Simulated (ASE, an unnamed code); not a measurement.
## How settings change the result for Pb(100)/Ir(100) interface (55 atoms)

Aim: see how far forces and energy of Pb(100)/Ir(100) interface (55 atoms) move when the settings change, and what each change costs. A setting counts as converged where the r.m.s. difference of forces stays under 1 % of the r.m.s. force.

Main program and level: unnamed code; Kohn-Sham DFT, PBE, PAW (set soft_2), plane waves.

Report form: the programs' logs are mostly left out.

### 1. Starting point

The cell holds 55 atoms: 16 Pb and 39 Ir. Cell: a = 9.844 Å, b = 9.844 Å, c = 21.137 Å, α = 90.0°, β = 90.0°, γ = 90.0°. It derives from Pb and Ir. Fcc Pb(100), 2 repeat layers, 8 surface cells, strained -0.57 and -0.57 %; fcc Ir(100), 3 layers, 13 cells, +0.57 and +0.57 %; outer planes 2.83 Å apart, 12 Å of vacuum above; not relaxed, displaced by a Gaussian of 0.02 Å. Regions: Pb, 16 atoms (16 Pb); Ir, 39 atoms (39 Ir). Vacuum lies along c.

Limits known from the start: The host structure and its lattice constant were typed by rule, without a check against the phase diagram. Beside vacuum, support functions can miss their usual error bounds without a warning. The electron count is odd and the run has no spin polarisation. Spin–orbit coupling is left out, which matters for the levels of the heavy elements.

### 2. Plane-wave single point

This run is the reference for what follows, at a cutoff of 420 eV.

File input.yaml:

```yaml
crystal:
  lattice:
    - [9.8438, 0.0, 0.0]
    - [0.0, 9.8438, 0.0]
    - [0.0, 0.0, 21.13748]
  atoms:
    - { symbol: Pb, position: [0.00015, 0.49856, 0.28459] }
    - { symbol: Pb, position: [0.25272, 0.5026, 0.4024] }
    - { symbol: Pb, position: [0.24957, 0.75208, 0.28317] }
    - { symbol: Pb, position: [0.50026, 0.75388, 0.40089] }
    - { symbol: Pb, position: [0.00014, 0.99572, 0.28457] }
    - { symbol: Pb, position: [0.25264, 0.99792, 0.40293] }
    - { symbol: Pb, position: [0.25023, 0.25399, 0.28407] }
    - { symbol: Pb, position: [0.5042, 0.24906, 0.40262] }
[... 43 atom lines left out ...]
    - { symbol: Ir, position: [0.47222, 0.62219, 0.71765] }
    - { symbol: Ir, position: [0.31633, 0.39256, 0.53498] }
    - { symbol: Ir, position: [0.13043, 0.35554, 0.62647] }
    - { symbol: Ir, position: [0.31771, 0.397, 0.71698] }
kpoints:
  mp_grid: { grid: [2, 2, 1] }
hamiltonian:
  xc: pbe
scf:
  occupations: { method: cold, width: 0.15 }
output:
  forces: true
  populations: intrinsic
  dos:
    method: { smearing: { sigma: 0.08 } }
    de: 0.1
    projected:
      site_lists:
        Ir: [16, 17, 18, 19, 20, 21, 22, 23, 24, 25, 26, 27, 28, 29, 30, 31, 32, 33, 34, 35, 36, 37, 38, 39, 40, 41, 42, 43, 44, 45, 46, 47, 48, 49, 50, 51, 52, 53, 54]
        Pb: [0, 1, 2, 3, 4, 5, 6, 7, 8, 9, 10, 11, 12, 13, 14, 15]
  eigenvalues: true
  write_density: true
  write_potential: true
  volumetric_format: npy
```

The run is started by

```sh
dft run input.yaml --threads 8 --pin off --max-ram 15872MiB --backend cpu --events-out ev --progress --plain --runs-dir out
```

It took 2.5 min on 8 threads of Arm Neoverse V1, shared host; peak memory 10 GiB; 19 min of CPU time.

The program notes that it cut back its work space to fit the memory limit and the exchange-correlation potential is rough where the density is thin.

Numbers from this run:

```
free energy                             : -655950.5504 eV
free energy per atom                    : -11926.3736 eV/atom
SCF cycles                              : 11
r.m.s. force component                  : 0.3621 eV/Å
longest force                           : 1.133 eV/Å
Fermi energy                            : 7.19 eV
levels partly filled by over 2 per cent : 41
```

The r.m.s. force component of 0.36 eV/Å sets the scale for the differences below.

### 3. Support functions low

With localised support functions most steps grow linearly with size, though the diagonalisation grows faster unless the density matrix is cut; this run measures error and cost at this size.

This step: Kohn-Sham DFT, PBE, PAW (set soft_2), localised support functions (low) (unnamed code).

input.yaml, the sections that differ from step 2:

```yaml
scf:
  occupations: { method: cold, width: 0.15 }
  eigensolver: { kind: { support_functions: { accuracy: low } } }
  mixing: { beta: 0.2 }
  max_iter: 150
output:
  forces: true
# crystal, kpoints, hamiltonian: as in step 2
```

It took 95 s on 8 threads; peak memory 4 GiB.

The program notes that the band table was not solved further than the SCF left it and it switched symmetry off.

Keys that differ from the reference: support_functions.accuracy = "low", scf.max_iter = 150 and scf.mixing.beta = 0.2.

Forces differ from the reference by 1.7 meV/Å r.m.s., 0.48 % of their size, within a tolerance of 1 %; the energy by -2.1 meV/atom.

### 4. Support functions high

The cell is solved in localised support functions.

This step: Kohn-Sham DFT, PBE, PAW (set soft_2), localised support functions (high) (unnamed code).

input.yaml, the sections that differ from step 3:

```yaml
scf:
  occupations: { method: cold, width: 0.15 }
  eigensolver: { kind: { support_functions: { accuracy: high } } }
  mixing: { beta: 0.2 }
  max_iter: 150
# crystal, kpoints, hamiltonian, output: as in step 3
```

It took 11 min on 8 threads; peak memory 8.7 GiB.

The program notes that the correction for the support functions is uncertain.

Keys that differ from the reference: support_functions.accuracy = "high", scf.max_iter = 150 and scf.mixing.beta = 0.2.

Forces differ from the reference by 1.0 meV/Å r.m.s., 0.29 % of their size, well within a tolerance of 1 %; the energy by -2.3 meV/atom. It took 11 min and 24 cycles; the reference's time can't be set against it, since the two runs asked for unlike analyses.

### 5. Cutoff 500 eV

The basis is enlarged, to see how much basis error the reference still holds. It goes from 420 to 500 eV.

This step: Kohn-Sham DFT, PBE, PAW (set soft_2), plane waves (unnamed code).

input.yaml, the sections that differ from step 4:

```yaml
scf:
  occupations: { method: cold, width: 0.15 }
output:
  forces: true
  populations: intrinsic
  dos:
    method: { smearing: { sigma: 0.15 } }
    de: 0.1
    projected:
      site_lists:
        Ir: [16, 17, 18, 19, 20, 21, 22, 23, 24, 25, 26, 27, 28, 29, 30, 31, 32, 33, 34, 35, 36, 37, 38, 39, 40, 41, 42, 43, 44, 45, 46, 47, 48, 49, 50, 51, 52, 53, 54]
        Pb: [0, 1, 2, 3, 4, 5, 6, 7, 8, 9, 10, 11, 12, 13, 14, 15]
  eigenvalues: true
basis:
  ecutwfc: "500 eV"
# crystal, kpoints, hamiltonian: as in step 4
```

It took 2.8 min on 8 threads; peak memory 12 GiB.

Forces differ from the reference by 0.90 meV/Å r.m.s., 0.25 % of their size, well within a tolerance of 1 %; the energy by -1.8 meV/atom.

### 6. Γ point alone

Dropping to Γ tests how far the cell itself samples the zone.

input.yaml, the sections that differ from step 5:

```yaml
kpoints:
  mp_grid: { grid: [1, 1, 1] }
output:
  forces: true
  populations: true
  dos:
    method: { smearing: { sigma: 0.1 } }
    de: 0.1
    projected:
      site_lists:
        Ir: [16, 17, 18, 19, 20, 21, 22, 23, 24, 25, 26, 27, 28, 29, 30, 31, 32, 33, 34, 35, 36, 37, 38, 39, 40, 41, 42, 43, 44, 45, 46, 47, 48, 49, 50, 51, 52, 53, 54]
        Pb: [0, 1, 2, 3, 4, 5, 6, 7, 8, 9, 10, 11, 12, 13, 14, 15]
  eigenvalues: true
# crystal, hamiltonian, scf: as in step 5
# basis: removed
```

Wall time 31 s (8 threads); peak memory 3 GiB.

Forces differ from the reference by 166 meV/Å r.m.s., 46 % of their size, far over a tolerance of 1 %; the energy by +41 meV/atom. The setting is coarser than the default on purpose.

### 7. Changed: scf.occupations.width = 0.3

Changed here: scf.occupations.width = 0.3.

input.yaml, the sections that differ from step 6:

```yaml
kpoints:
  mp_grid: { grid: [2, 2, 1] }
scf:
  occupations: { method: cold, width: 0.3 }
output:
  forces: true
  populations: true
  dos:
    method: { smearing: { sigma: 0.08 } }
    de: 0.1
    projected:
      site_lists:
        Ir: [16, 17, 18, 19, 20, 21, 22, 23, 24, 25, 26, 27, 28, 29, 30, 31, 32, 33, 34, 35, 36, 37, 38, 39, 40, 41, 42, 43, 44, 45, 46, 47, 48, 49, 50, 51, 52, 53, 54]
        Pb: [0, 1, 2, 3, 4, 5, 6, 7, 8, 9, 10, 11, 12, 13, 14, 15]
  eigenvalues: true
# crystal, hamiltonian: as in step 6
```

Run time: 2.2 min. Hardware: 8 threads; peak memory 10 GiB; 17 min of CPU time.

Forces differ from the reference by 25 meV/Å r.m.s., 7.0 % of their size, far over a tolerance of 1 %; the energy by -1.0 meV/atom.

### 8. Cost against change

Each row is set against the plane-wave reference (Kohn-Sham DFT, PBE, PAW (set soft_2), plane waves; r.m.s. force component 0.362 eV/Å). Energies are set beside the reference only for runs with its functional, potentials and electron count. Times are for 8 threads of Arm Neoverse V1, shared host. The reference's time includes the DOS and grids, which some other runs skip.

```
                        run  Δ force, r.m.s. (meV/Å)  share of r.m.s. force (%)  Δ energy (meV/atom)  cycles     time  host memory (GiB)
                  reference                        -                          -                    -      11  2.5 min                 10
      support functions low                     1.74                      0.481                -2.14      14     95 s                4.0
     support functions high                     1.04                      0.288                -2.30      24   11 min                8.7
              cutoff 500 eV                    0.898                      0.248                -1.80      11  2.8 min                 12
              Γ point alone                      166                       46.0                 41.2      14     31 s                3.0
scf.occupations.width = 0.3                     25.3                       6.99                -1.02      10  2.2 min                 10
```

### 9. What the reference run shows

The comparisons rest on this run, so its electronic structure is set out here.

Length of the force by element:

```
element  coordination  atoms  mean length of the force (eV/Å)  spread   least  most
     Ir           all     39                            0.574   0.264   0.134  1.13
     Pb           all     16                            0.488   0.376  0.0972  1.12
```

Intrinsic-atomic-orbital charges by element:

```
element  coordination  atoms  mean charge (e)  spread   least    most
     Ir           all     39           0.0185    0.07  -0.074   0.116
     Pb           all     16          -0.0451  0.0517  -0.123  0.0368
```

By region:

```
region  atoms  mean length of the force (eV/Å)  net charge (e)
    Pb     16                            0.488           -0.72
    Ir     39                            0.574            0.72
```

States in the cell by windows of 1 eV, zero at the Fermi level; the larger projections on atomic orbitals stand beside the total:

```
from (eV)  to (eV)  total  Ir d  Pb p  Ir s  Pb s   Pb d
      -18      -17   25.0   0.0   0.0   0.0   0.0   24.9
      -17      -16  135.0   0.0   0.2   0.0   0.1  134.7
      -16      -11    0.0   0.0   0.0   0.0   0.0    0.0
      -11      -10    3.7   0.0   0.7   0.2   2.8    0.0
      -10       -9    6.1   0.1   1.0   2.3   2.7    0.0
       -9       -8   10.3   0.2   1.4   2.2   6.4    0.0
       -8       -7   22.6   3.5   1.5   6.3  11.0    0.0
       -7       -6   42.9  30.1   0.2   8.8   3.3    0.0
       -6       -5   38.3  32.7   0.1   4.5   0.3    0.0
       -5       -4   36.8  33.9   0.3   1.6   0.1    0.0
       -4       -3   59.9  53.6   2.3   2.4   0.2    0.0
       -3       -2   68.6  53.9   9.5   3.2   0.6    0.0
       -2       -1   61.5  47.6   8.5   2.9   0.8    0.0
       -1        0   62.9  49.2   8.6   2.3   1.1    0.0
        0        1   64.4  50.8   7.2   3.4   0.7    0.0
        1        2   31.7  14.7  11.3   3.2   0.7    0.0
        2        3   28.3   6.8  12.5   5.1   0.5    0.0
        3        4   22.3   2.6   9.5   3.3   0.3    0.0
```

The curve was stored every 0.10 eV, coarse against its broadening of 0.08 eV, so these counts are rough.

The stored curve holds about 574 of the 887 electrons; the rest, give or take the few that broadening carries across the Fermi level, lie in deeper levels below its range.

The levels nearest the highest filled one (over half full), pooled over k-points and spins:

```
level less the highest filled one (eV)  occupation
                               -0.0368        2.01
                               -0.0323        1.99
                               -0.0313        1.98
                               -0.0234        1.94
                               -0.0037        1.81
                                     0        1.78
                                0.0944       0.885
                                 0.100       0.832
                                 0.104       0.794
                                 0.105       0.784
                                 0.109       0.748
                                 0.113       0.715
```

Planar average of the electrostatic potential energy along the normal, with the Fermi level as zero, after a running mean with a triangular window 4 Å wide at its base:

```
height (Å)  potential energy (eV)
       0.0                   4.57
       0.6                   4.47
       1.2                   4.36
       1.8                   4.25
       2.3                   4.12
       2.9                   3.92
       3.7                   3.10
       4.3                   1.39
       4.8                  -1.19
       5.4                  -3.78
       6.0                  -5.21
       6.6                  -5.45
       7.2                  -5.24
       7.8                  -5.36
       8.4                  -5.25
       9.0                  -4.55
       9.5                  -4.20
      10.1                  -5.37
      10.9                  -8.73
      11.4                 -11.50
      12.0                 -12.84
      12.6                 -13.19
      13.2                 -13.27
      13.8                 -13.11
      14.4                 -12.72
      15.0                 -11.37
      15.6                  -8.11
      16.1                  -3.66
      16.7                   0.69
      17.3                   3.68
      18.1                   4.89
      18.6                   4.97
      19.2                   4.90
      19.8                   4.80
      20.4                   4.70
      21.0                   4.60
```

[end of part 1 of 2]

[Logs are printed without paths, hosts, clocks, repeated set-up lines and the standing remarks that a program may print on its own settings, such as how far it seeks lower states.]

[Hosts, paths, dates, database ids (printed as entryN), source tags and the programs' standing remarks are cut or masked in the printed files.]
